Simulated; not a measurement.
# Lattice dynamics of F-terminated C(111) slab, 1 bilayer

Wanted: phonon frequencies of F-terminated C(111) slab, 1 bilayer and what follows from them.

Program: an electronic-structure code. Level of theory: DFT PBE, scalar-relativistic, plane waves, PAW. Results are calculated unless marked as measured.

Report form: the programs' logs are mostly left out.

## (1) Set-up

The cell holds 4 atoms: 2 C and 2 F. Its edges and angles: a = 2.524 Å, b = 2.524 Å, c = 16.275 Å, α = 90.0°, β = 90.0°, γ = 120.0°. Vacuum lies along c.

## (2) Bringing the structure to rest

Harmonic phonons are second derivatives at a point where the forces vanish, and they are wanted at zero stress, so atoms and cell are relaxed first.

The program solves this slab on a cell height of its own, 30.4 Å, in place of the one typed.

Contents of input.yaml:

```yaml
crystal:
  lattice:
    - [2.52437, 0.0, 0.0]
    - [-1.26219, 2.18617, 0.0]
    - [0.0, 0.0, 16.27529]
  atoms:
    - { symbol: C, position: [0.0, 0.0, 0.48417] }
    - { symbol: C, position: [0.333333, 0.666667, 0.51583] }
    - { symbol: F, position: [0.0, 0.0, 0.399379] }
    - { symbol: F, position: [0.333333, 0.666667, 0.600621] }
  periodic: [true, true, false]
kpoints:
  mp_grid: { grid: [9, 9, 1] }
hamiltonian:
  xc: pbe
scf:
  occupations: { method: gaussian, width: 0.02 }
output:
  forces: true
  stress: true
  eigenvalues: true
  write_density: true
  write_potential: true
  elf: true
  volumetric_format: npy
relax:
  adjacent_minimum: "off"
  f_tol: 0.005
  max_steps: 80
  cell: { stress_2d_tol: 0.02 }
```

Launch:

```
> dft run input.yaml --threads 8 --pin off --max-ram 14336MiB --backend cpu --events-out ev --progress --plain --runs-dir out
```

Elapsed: 5.5 s, on 8 threads of Arm Neoverse V2, shared host; peak memory 0.49 GiB; 33 s of CPU time.

The steps of the relaxation:

| step | energy less that of the first step (eV) | largest force component (eV/Å) | volume (Å³) |
| --- | --- | --- | --- |
| 1 | 0.0000 | 0.4660 | 167.50 |
| 2 | -0.0819 | 0.5713 | 175.37 |
| 3 | -0.0893 | 0.2548 | 176.64 |
| 4 | -0.0895 | 0.0685 | 177.38 |
| 5 | -0.0896 | 0.0037 | 177.39 |
| 6* | -0.1130 | 0.0035 | 177.39 |
| 7 | -0.1123 | 0.0124 | 178.48 |
| 8 | -0.1123 | 0.0004 | 178.49 |
| 9* | -0.1141 | 0.0002 | 178.49 |
| 10 | -0.1140 | 0.0000 | 178.52 |
| 11* | -0.1140 | 0.0000 | 178.52 |

Relaxation steps marked * repeat the geometry before them on a plane-wave basis chosen anew for their cell, so energy and pressure can jump there.

Forces are held to the 12 operations that the run works with; a distortion that breaks them can't arise in this run.

| cell as run | before | after | change |
| --- | --- | --- | --- |
| a (Å) | 2.524 | 2.606 | +3.2 % |
| b (Å) | 2.524 | 2.606 | +3.2 % |

The atoms that moved most (Å, along periodic axes as changes of fractional coordinates times the final cell, across vacuum about the mean position):

| atom | dx | dy | dz | length |
| --- | --- | --- | --- | --- |
| F4 | 0.000 | 0.000 | -0.019 | 0.019 |
| F3 | 0.000 | 0.000 | 0.019 | 0.019 |
| C1 | 0.000 | 0.000 | 0.011 | 0.011 |
| C2 | 0.000 | 0.000 | -0.011 | 0.011 |

Final coordinates:

```xyz
4
Lattice="2.6061 0.0000 0.0000 -1.3031 2.2570 0.0000 0.0000 0.0000 30.3505" Properties=species:S:1:pos:R:3
C     0.0000    0.0000    7.8914
C     0.0000    1.5047    8.3839
F     0.0000    0.0000    6.5195
F     0.0000    1.5047    9.7558
```

Numbers from this step:

- gap on the k-mesh: 3.209 eV
- direct gap on mesh: 3.209 eV
- area per atom: 1.471 Å²

ELF in the ac plane at fractional y = 0.000, with atoms of C and F within 0.2 Å of it. It is the smooth field of the valence electrons, not physical close to the nuclei.

Values, 24 rows by 14 columns, each cell a mean:
```
0.00 0.00 0.00 0.00 0.00 0.00 0.00 0.00 0.00 0.00 0.00 0.00 0.00 0.00
0.00 0.00 0.00 0.00 0.00 0.00 0.00 0.00 0.00 0.00 0.00 0.00 0.00 0.00
0.00 0.00 0.00 0.00 0.00 0.00 0.00 0.00 0.00 0.00 0.00 0.00 0.00 0.00
0.00 0.00 0.00 0.00 0.00 0.00 0.00 0.00 0.00 0.00 0.00 0.00 0.00 0.00
0.00 0.00 0.00 0.00 0.00 0.00 0.00 0.00 0.00 0.00 0.00 0.00 0.00 0.00
0.00 0.00 0.00 0.00 0.00 0.00 0.00 0.00 0.00 0.00 0.00 0.00 0.00 0.00
0.00 0.00 0.00 0.00 0.00 0.00 0.00 0.00 0.00 0.00 0.00 0.00 0.00 0.00
0.00 0.00 0.00 0.00 0.00 0.00 0.00 0.00 0.00 0.00 0.00 0.00 0.00 0.00
0.00 0.00 0.00 0.00 0.00 0.00 0.00 0.00 0.00 0.00 0.00 0.00 0.00 0.00
0.00 0.00 0.00 0.00 0.00 0.00 0.00 0.00 0.00 0.00 0.00 0.00 0.00 0.00
0.00 0.00 0.00 0.00 0.00 0.00 0.00 0.00 0.00 0.00 0.00 0.00 0.00 0.00
0.00 0.00 0.00 0.00 0.00 0.00 0.00 0.00 0.00 0.00 0.00 0.00 0.00 0.00
0.00 0.00 0.00 0.00 0.00 0.00 0.00 0.00 0.00 0.00 0.00 0.00 0.00 0.00
0.00 0.00 0.00 0.00 0.00 0.00 0.00 0.00 0.00 0.00 0.00 0.00 0.00 0.00
0.00 0.00 0.00 0.00 0.00 0.00 0.00 0.00 0.00 0.00 0.00 0.00 0.00 0.00
0.00 0.01 0.02 0.07 0.17 0.27 0.33 0.35 0.33 0.28 0.17 0.07 0.02 0.01
0.05 0.05 0.07 0.16 0.30 0.43 0.51 0.53 0.51 0.43 0.30 0.16 0.07 0.05
0.21 0.31 0.55 0.70 0.71 0.64 0.53 0.47 0.53 0.64 0.71 0.70 0.55 0.31
0.61 0.66 0.71 0.66 0.54 0.31 0.08 0.03 0.08 0.31 0.54 0.66 0.71 0.66
0.46 0.46 0.45 0.42 0.33 0.16 0.03 0.01 0.03 0.16 0.33 0.42 0.45 0.46
0.01 0.01 0.00 0.00 0.00 0.00 0.00 0.00 0.00 0.00 0.00 0.00 0.00 0.01
0.00 0.00 0.00 0.00 0.00 0.00 0.00 0.00 0.00 0.00 0.00 0.00 0.00 0.00
0.00 0.00 0.00 0.00 0.00 0.00 0.00 0.00 0.00 0.00 0.00 0.00 0.00 0.00
0.00 0.00 0.00 0.00 0.00 0.00 0.00 0.00 0.00 0.00 0.00 0.00 0.00 0.00
```
Columns run along a (2.6 Å), rows up along c (30.4 Å). Atoms in or near the plane, at fractional coordinates: C at (0.00, 0.26), F at (0.00, 0.21).

Electrostatic potential energy in the ac plane at fractional y = 0.000, with atoms of C and F within 0.2 Å of it. With pseudopotentials it is smooth inside the atoms' cores, unlike the true potential.

Ten even steps from '0' (-31 eV) to '9' (0 eV), each cell a mean:
```
99999999999999
99999999999999
99999999999999
99999999999999
99999999999999
99999999999999
99999999999999
99999999999999
99999999999999
99999999999999
99999999999999
99999999999999
99999999999999
99999999999999
99999999999999
99999999999999
88888877788888
00125666665210
00027888887200
66789999999876
99999999999999
99999999999999
99999999999999
99999999999999
```
Columns run along a (2.6 Å; values clipped at the 3rd and 97th percentile), rows up along c (30.4 Å). Atoms in or near the plane, at fractional coordinates: C at (0.00, 0.26), F at (0.00, 0.21).

Valence density in the ac plane at fractional y = 0.000, with atoms of C and F within 0.2 Å of it. It is the smooth field of the valence electrons, not physical close to the nuclei.

Values in units of 1e0 e/Å³, 24 rows by 14 columns, each cell a mean:
```
0.0 0.0 0.0 0.0 0.0 0.0 0.0 0.0 0.0 0.0 0.0 0.0 0.0 0.0
0.0 0.0 0.0 0.0 0.0 0.0 0.0 0.0 0.0 0.0 0.0 0.0 0.0 0.0
0.0 0.0 0.0 0.0 0.0 0.0 0.0 0.0 0.0 0.0 0.0 0.0 0.0 0.0
0.0 0.0 0.0 0.0 0.0 0.0 0.0 0.0 0.0 0.0 0.0 0.0 0.0 0.0
0.0 0.0 0.0 0.0 0.0 0.0 0.0 0.0 0.0 0.0 0.0 0.0 0.0 0.0
0.0 0.0 0.0 0.0 0.0 0.0 0.0 0.0 0.0 0.0 0.0 0.0 0.0 0.0
0.0 0.0 0.0 0.0 0.0 0.0 0.0 0.0 0.0 0.0 0.0 0.0 0.0 0.0
0.0 0.0 0.0 0.0 0.0 0.0 0.0 0.0 0.0 0.0 0.0 0.0 0.0 0.0
0.0 0.0 0.0 0.0 0.0 0.0 0.0 0.0 0.0 0.0 0.0 0.0 0.0 0.0
0.0 0.0 0.0 0.0 0.0 0.0 0.0 0.0 0.0 0.0 0.0 0.0 0.0 0.0
0.0 0.0 0.0 0.0 0.0 0.0 0.0 0.0 0.0 0.0 0.0 0.0 0.0 0.0
0.0 0.0 0.0 0.0 0.0 0.0 0.0 0.0 0.0 0.0 0.0 0.0 0.0 0.0
0.0 0.0 0.0 0.0 0.0 0.0 0.0 0.0 0.0 0.0 0.0 0.0 0.0 0.0
0.0 0.0 0.0 0.0 0.0 0.0 0.0 0.0 0.0 0.0 0.0 0.0 0.0 0.0
0.0 0.0 0.0 0.0 0.0 0.0 0.0 0.0 0.0 0.0 0.0 0.0 0.0 0.0
0.0 0.0 0.0 0.0 0.1 0.1 0.1 0.2 0.1 0.1 0.1 0.0 0.0 0.0
0.1 0.1 0.1 0.2 0.3 0.4 0.5 0.6 0.5 0.4 0.3 0.2 0.1 0.1
1.3 1.3 1.3 1.0 0.8 0.6 0.5 0.5 0.5 0.6 0.8 1.0 1.3 1.3
7.1 6.2 3.7 1.6 0.6 0.3 0.1 0.1 0.1 0.3 0.6 1.6 3.7 6.2
1.4 1.2 0.7 0.3 0.2 0.1 0.0 0.0 0.0 0.1 0.2 0.3 0.7 1.2
0.0 0.0 0.0 0.0 0.0 0.0 0.0 0.0 0.0 0.0 0.0 0.0 0.0 0.0
0.0 0.0 0.0 0.0 0.0 0.0 0.0 0.0 0.0 0.0 0.0 0.0 0.0 0.0
0.0 0.0 0.0 0.0 0.0 0.0 0.0 0.0 0.0 0.0 0.0 0.0 0.0 0.0
0.0 0.0 0.0 0.0 0.0 0.0 0.0 0.0 0.0 0.0 0.0 0.0 0.0 0.0
```
Columns run along a (2.6 Å), rows up along c (30.4 Å). Atoms in or near the plane, at fractional coordinates: C at (0.00, 0.26), F at (0.00, 0.21).

## (3) Relaxing to small forces for the phonons

Phonons need a cell at rest on their own settings, so the relaxation is repeated with tight tolerances on forces and stress on the k mesh and occupations of the first response run.

Contents of input.yaml:

```yaml
crystal:
  lattice:
    - [2.6061419075, 2.9803e-06, 0.0]
    - [-1.3030735348, 2.2569836077, 0.0]
    - [0.0, 0.0, 30.3505438204]
  atoms:
    - { symbol: C, position: [0.0, 0.0, 0.26000765] }
    - { symbol: C, position: [0.3333333333, 0.6666666667, 0.2762361187] }
    - { symbol: F, position: [0.0, 0.0, 0.2148061178] }
    - { symbol: F, position: [0.3333333333, 0.6666666667, 0.3214376509] }
  periodic: [true, true, false]
kpoints:
  mp_grid: { grid: [12, 12, 1] }
hamiltonian:
  xc: pbe
scf:
  occupations: { method: fixed }
output:
  forces: true
  stress: true
  eigenvalues: true
relax:
  adjacent_minimum: "off"
  f_tol: 0.001
  max_steps: 60
  cell: { stress_2d_tol: 0.002 }
```

It took 2 s on 8 threads; peak memory 0.51 GiB.

Little changed from the start: no atom moved by 0.005 Å and no cell edge by 0.1 %.

The largest force component left is 0.68 meV/Å, within the tolerances set.

## (4) Linear response at the zone centre

The zone centre comes first: it holds the modes that light can see, as far as symmetry allows. The response to a homogeneous field gives the Born charges and the dielectric tensor.

input.yaml, as its differences from that of step 3:

```diff
@@ -2,4 +2,4 @@
   lattice:
-    - [2.6061419075, 2.9803e-06, 0.0]
-    - [-1.3030735348, 2.2569836077, 0.0]
+    - [2.6061419076, 2.9803e-06, 0.0]
+    - [-1.3030735348, 2.2569836076, 0.0]
     - [0.0, 0.0, 30.3505438204]
@@ -18,9 +18,5 @@
 output:
-  forces: true
-  stress: true
   eigenvalues: true
-relax:
-  adjacent_minimum: "off"
-  f_tol: 0.001
-  max_steps: 60
-  cell: { stress_2d_tol: 0.002 }
+phonons:
+  method: dfpt
+  dielectric: true
```

It took 18 s on 8 threads; peak memory 0.86 GiB.

Numbers from this step:

```yaml
sum_rule_residual_before_enforcement: 1.82e-4 eV/Å²
miss_of_the_charge_sum_rule: 4.78e-5 e
point_group: -3m
highest_optical_mode_at_the_zone_centre_no_lo_to_term: 1297 cm⁻¹
lowest_optical_zone_centre_mode: 255.3 cm⁻¹
largest_born_charge_third_of_the_trace: 0.3012 e
```

Without the LO-TO term. Patterns of degenerate modes are one choice out of their space. Modes at Γ, with each element's share of the kinetic energy:

| mode | frequency (cm⁻¹) | symmetry | C % | F % |
| --- | --- | --- | --- | --- |
| 1 | 0.0 | acoustic | 39 | 61 |
| 2 | 0.0 | acoustic | 39 | 61 |
| 3 | 0.0 | acoustic | 39 | 61 |
| 4 | 255.3 | Eg | 1 | 99 |
| 5 | 255.3 | Eg | 1 | 99 |
| 6 | 318.0 | Eu | 61 | 39 |
| 7 | 318.0 | Eu | 61 | 39 |
| 8 | 673.6 | A1g | 8 | 92 |
| 9 | 1187.3 | Eg | 99 | 1 |
| 10 | 1187.3 | Eg | 99 | 1 |
| 11 | 1195.7 | A2u | 61 | 39 |
| 12 | 1296.7 | A1g | 92 | 8 |

Displacements in mode 4 (255.3 cm⁻¹), the largest set to 1:
```
C1  -0.12  0.03  0.00
C2   0.12 -0.03  0.00
F3  -1.00  0.21  0.00
F4   1.00 -0.21  0.00
```

Displacements in mode 7 (318.0 cm⁻¹), the largest set to 1:
```
C1   1.00  0.06  0.00
C2   1.00  0.06  0.00
F3  -0.63 -0.04  0.00
F4  -0.63 -0.04  0.00
```

High-frequency dielectric tensor, averaged over the cell of height 30.4 Å or as lengthened by the program, vacuum included. Tensor:

|  | x | y | z |
| --- | --- | --- | --- |
| x | 1.399 | 0 | 0 |
| y | 0 | 1.399 | 0 |
| z | 0 | 0 | 1.114 |

Born charge (rows field, columns displacement) (e), principal values of the symmetric part by kind of site:

| atom | atoms with these values | low | middle | high | mean |
| --- | --- | --- | --- | --- | --- |
| C1 | 2 | 0.2874 | 0.2874 | 0.3289 | 0.3012 |
| F3 | 2 | -0.3289 | -0.2874 | -0.2874 | -0.3012 |

In full for C1:

```
0.2874 0.0000 0.0000
0.0000 0.2874 0.0000
0.0000 0.0000 0.3289
```

Transverse modes. Lines of the infrared spectrum (strongest = 100):

| position (cm⁻¹) | label | relative intensity |
| --- | --- | --- |
| 255 | Eg | 0.0 |
| 318 | Eu | 100 |
| 674 | A1g | 0.0 |
| 1187 | Eg | 0.0 |
| 1196 | A2u | 65 |
| 1297 | A1g | 0.0 |

Before it was imposed, the acoustic sum rule was missed by 1.8e-4 eV/Å² and the charge sum rule by 4.8e-5 e. Small misses are needed for a sound result but don't prove that mesh and cutoff are converged. The lowest optical mode is real, 255 cm⁻¹.

## (5) Response at finite wavevector

Stability and thermal properties need the whole zone. Linear response on a 6×6×1 q mesh gives force constants as far as a supercell of that size would, and the tensors from the zone-centre run are typed in so that the long-range dipole term is interpolated apart.

input.yaml, the sections that differ from step 4:

```yaml
phonons:
  method: dfpt
  qmesh: [6, 6, 1]
  temperatures: { t_max: 1000, t_step: 50 }
  qpath:
    path:
      - [0.0, 0.0, 0.0]
      - [0.5, 0.0, 0.0]
      - [0.33333333, 0.33333333, 0.0]
      - [0.0, 0.0, 0.0]
    npoints: 10
  isolated: true
  non_analytic_term:
    high_frequency_dielectric_tensor: [[1.3992, 0.0, 0.0], [0.0, 1.3992, 0.0], [0.0, 0.0, 1.1136]]
    born_effective_charges:
      - { species: C, tensor: [[0.2874, 0.0, 0.0], [0.0, 0.2874, 0.0], [0.0, 0.0, 0.3289]] }
      - { species: C, tensor: [[0.2874, 0.0, 0.0], [0.0, 0.2874, 0.0], [0.0, 0.0, 0.3289]] }
      - { species: F, tensor: [[-0.2874, 0.0, 0.0], [0.0, -0.2874, 0.0], [0.0, 0.0, -0.3289]] }
      - { species: F, tensor: [[-0.2874, 0.0, 0.0], [0.0, -0.2874, 0.0], [0.0, 0.0, -0.3289]] }
    source: "zone-centre run at this cell"
# crystal, kpoints, hamiltonian, scf, output: as in step 4
```

The job ended after 3.9 min (8 threads; peak memory 1.2 GiB).

This step gave:

* sum-rule residual before enforcement: 9.35e-6 eV/Å²
* lowest frequency on the path: 0 cm⁻¹
* highest frequency on the path or at a solved wavevector: 1297 cm⁻¹
* mean frequency: 654.3 cm⁻¹
* lowest mode on the q mesh (acoustic modes at Γ apart): 75.33 cm⁻¹
* zero-point energy per atom: 121.7 meV
* heat capacity at 300 K: 12.96 J/(mol atoms K)
* vibrational entropy at 300 K: 10.67 J/(mol atoms K)

Frequencies (cm⁻¹) solved at each irreducible wavevector; negative means imaginary. Frequencies by wavevector, by row:

| q in reciprocal lattice units | star | mode 1 | mode 2 | mode 3 | mode 4 | mode 10 | mode 11 | mode 12 |
| --- | --- | --- | --- | --- | --- | --- | --- | --- |
| 0 0 0 | 1 | 0 | 0 | 0 | 255.3 | 1187 | 1196 | 1297 |
| 0 0.1667 0 | 6 | 75.3 | 146.3 | 210.6 | 261.8 | 1147 | 1186 | 1233 |
| 0 0.3333 0 | 6 | 196.7 | 200.3 | 282.2 | 298.2 | 1099 | 1134 | 1187 |
| 0 -0.5 0 | 3 | 216 | 262.5 | 292.3 | 319.7 | 1089 | 1095 | 1147 |
| 0.1667 0.1667 0 | 6 | 155.2 | 214.1 | 257.1 | 301.5 | 1107 | 1164 | 1166 |
| 0.1667 0.3333 0 | 12 | 226.9 | 253 | 297.1 | 333.6 | 1082 | 1092 | 1118 |
| 0.3333 0.3333 0 | 2 | 263.2 | 263.2 | 299.6 | 355.8 | 1079 | 1086 | 1086 |

Interpolated from a 6×6×1 q mesh, with the LO-TO term (at Γ the limit along the path; where Γ stands inside the path, tables give the limit on arrival). Phonon branches along the path, in cm⁻¹:

| point | branch 1 | branch 2 | branch 3 | branch 4 | branch 9 | branch 10 | branch 11 | branch 12 |
| --- | --- | --- | --- | --- | --- | --- | --- | --- |
| Γ | 0 | 0 | 0 | 255 | 1187 | 1187 | 1196 | 1297 |
| halfway | 138 | 180 | 263 | 272 | 1110 | 1119 | 1166 | 1204 |
| M | 216 | 262 | 292 | 320 | 1039 | 1089 | 1095 | 1147 |
| halfway | 245 | 248 | 310 | 334 | 1060 | 1061 | 1086 | 1104 |
| K | 263 | 263 | 300 | 356 | 942 | 1079 | 1086 | 1086 |
| halfway | 155 | 214 | 257 | 302 | 1100 | 1107 | 1164 | 1166 |
| Γ | 0 | 0 | 0 | 255 | 1187 | 1187 | 1196 | 1297 |

The phonon density of states has structure finer than the step of the table below, so its rows give means over 50 cm⁻¹, whole bins alone (the curve runs from 5 to 1295 cm⁻¹). Peaks (cm⁻¹: height): 255.0: 0.0324, 455.0: 0.0158, 575.0: 0.0160, 615.0: 0.0159, 665.0: 0.0126, 1085.0: 0.0547, 1185.0: 0.0260.

Tetrahedra on a 30×30×1 mesh, mean over bins of 10 cm-1. Interpolated from a 6×6×1 q mesh. The phonon density of states by wavenumber; means over each step:

wavenumber (cm⁻¹), phonon density of states (1/cm⁻¹/cell) and a bar:
```
       50     0.0019 #
      100     0.0032 ##
      150     0.0061 ####
      200     0.0150 ############
      250     0.0256 ######################
      300     0.0241 ####################
      350     0.0102 ########
      400     0.0066 #####
      450     0.0105 ########
      500     0.0035 ##
      550     0.0090 #######
      600     0.0126 ##########
      650     0.0087 #######
      700     0.0039 ##
      750     0.0032 ##
      800     0.0031 ##
      850     0.0034 ##
      900     0.0045 ###
      950     0.0042 ###
     1000     0.0011 
     1050     0.0117 #########
     1100     0.0353 ##############################
     1150     0.0192 ################
     1200     0.0102 ########
     1250     0.0018 #
```

The partial phonon density of states has structure finer than the step of the table below, so its rows give means over 50 cm⁻¹, whole bins alone (the curve runs from -10 to 1346 cm⁻¹). Peaks (cm⁻¹: height): C 629.4: 0.00583, 1089.8: 0.034; F 262.8: 0.0284, 450.4: 0.00932, 578.3: 0.00882, 663.5: 0.00609, 1089.8: 0.00934.

Phonopy on the run's constants, 21x21x1 mesh, Gaussian sigma 9.7 cm-1. Interpolated from a 6×6×1 q mesh. The partial phonon density of states by wavenumber; means over each step; values in 1/cm⁻¹/cell:

| wavenumber (cm⁻¹) | C | F |
| --- | --- | --- |
| 50 | 6.3e-4 | 0.00123 |
| 100 | 9.3e-4 | 0.00231 |
| 150 | 0.00125 | 0.00496 |
| 200 | 0.00163 | 0.0131 |
| 250 | 0.00192 | 0.0235 |
| 300 | 0.00110 | 0.0228 |
| 350 | 0.00137 | 0.00946 |
| 400 | 0.00186 | 0.00476 |
| 450 | 0.00300 | 0.00727 |
| 500 | 0.00231 | 0.00155 |
| 550 | 0.00368 | 0.00517 |
| 600 | 0.00511 | 0.00710 |
| 650 | 0.00467 | 0.00411 |
| 700 | 0.00341 | 8.4e-4 |
| 750 | 0.00297 | 1.8e-4 |
| 800 | 0.00308 | 1.4e-4 |
| 850 | 0.00323 | 1.2e-4 |
| 900 | 0.00418 | 1.5e-4 |
| 950 | 0.00396 | 1.6e-4 |
| 1000 | 0.00139 | 3.6e-5 |
| 1050 | 0.0123 | 8.1e-4 |
| 1100 | 0.0272 | 0.00657 |
| 1150 | 0.0169 | 0.00230 |
| 1200 | 0.00951 | 7.3e-4 |
| 1250 | 0.00170 | 1.7e-4 |
| 1300 | 5.2e-4 | 4.7e-5 |

Harmonic thermodynamic functions per atom, from the density of states. Interpolated from a 6×6×1 q mesh. Thermodynamic functions, by row:

| T (K) | F_vib (meV/atom) | S (J/mol-atom/K) | C_V (J/mol-atom/K) |
| --- | --- | --- | --- |
| 0 | 121.7 | 0 | 0 |
| 100 | 121 | 1.868 | 3.774 |
| 200 | 116.9 | 6.225 | 9.066 |
| 300 | 108.1 | 10.67 | 12.96 |
| 400 | 94.87 | 14.83 | 15.96 |
| 500 | 77.5 | 18.64 | 18.16 |
| 600 | 56.36 | 22.1 | 19.73 |
| 700 | 31.81 | 25.23 | 20.85 |
| 800 | 4.17 | 28.07 | 21.67 |
| 900 | -26.28 | 30.66 | 22.27 |
| 1000 | -59.3 | 33.03 | 22.73 |

Symmetry leaves 7 wavevectors to solve. The lowest mode among them, the acoustic zeros apart, lies at q = (0, 0.167, 0) and is real, 75.3 cm⁻¹.

## (6) Results

```yaml
space_group_after_relaxation_within_0p01_a: P-3m1
area_per_atom: 1.47 Å²
gap_on_the_k_mesh: 3.21 eV
highest_optical_mode_at_the_zone_centre_no_lo_to_term: 1297 cm⁻¹
lowest_optical_zone_centre_mode: 255 cm⁻¹
largest_born_charge_third_of_the_trace: 0.301 e
lowest_mode_on_the_q_mesh_acoustic_modes_at_gamma_apart: 75.3 cm⁻¹
highest_frequency_on_the_path_or_at_a_solved_wavevector: 1297 cm⁻¹
zero_point_energy_per_atom: 122 meV
heat_capacity_at_300_k: 13.0 J/(mol atoms K)
vibrational_entropy_at_300_k: 10.7 J/(mol atoms K)
imaginary_modes_on_the_6x6x1_q_mesh: none
```

**Reading.** The structure is a minimum as far as tested: no mode is imaginary at the 7 irreducible wavevectors of the 6×6×1 mesh, and the softest away from the acoustic zeros lies at 75 cm⁻¹. Without the field, the optical modes at Γ span 255 to 1297 cm⁻¹. The highest mode in this list at Γ, 1296.7 cm⁻¹, is mostly motion of C (92 % of the kinetic energy). The strongest infrared line is at 318 cm⁻¹. In a sheet or slab the interpolated bending branch near Γ is rough, since the rotational sum rule isn't imposed. Dielectric tensors refer to the cell with its vacuum. The starting cell was built on a prototype and not taken from a measurement. These are harmonic frequencies at zero temperature: anharmonic shifts, linewidths and thermal expansion are left out.

[Logs are printed without paths, hosts, clocks, repeated set-up lines and the standing remarks that a program may print on its own settings, such as how far it seeks lower states.]

[Hosts, paths, dates, database ids (printed as entryN), source tags and the programs' standing remarks are cut or masked in the printed files.]
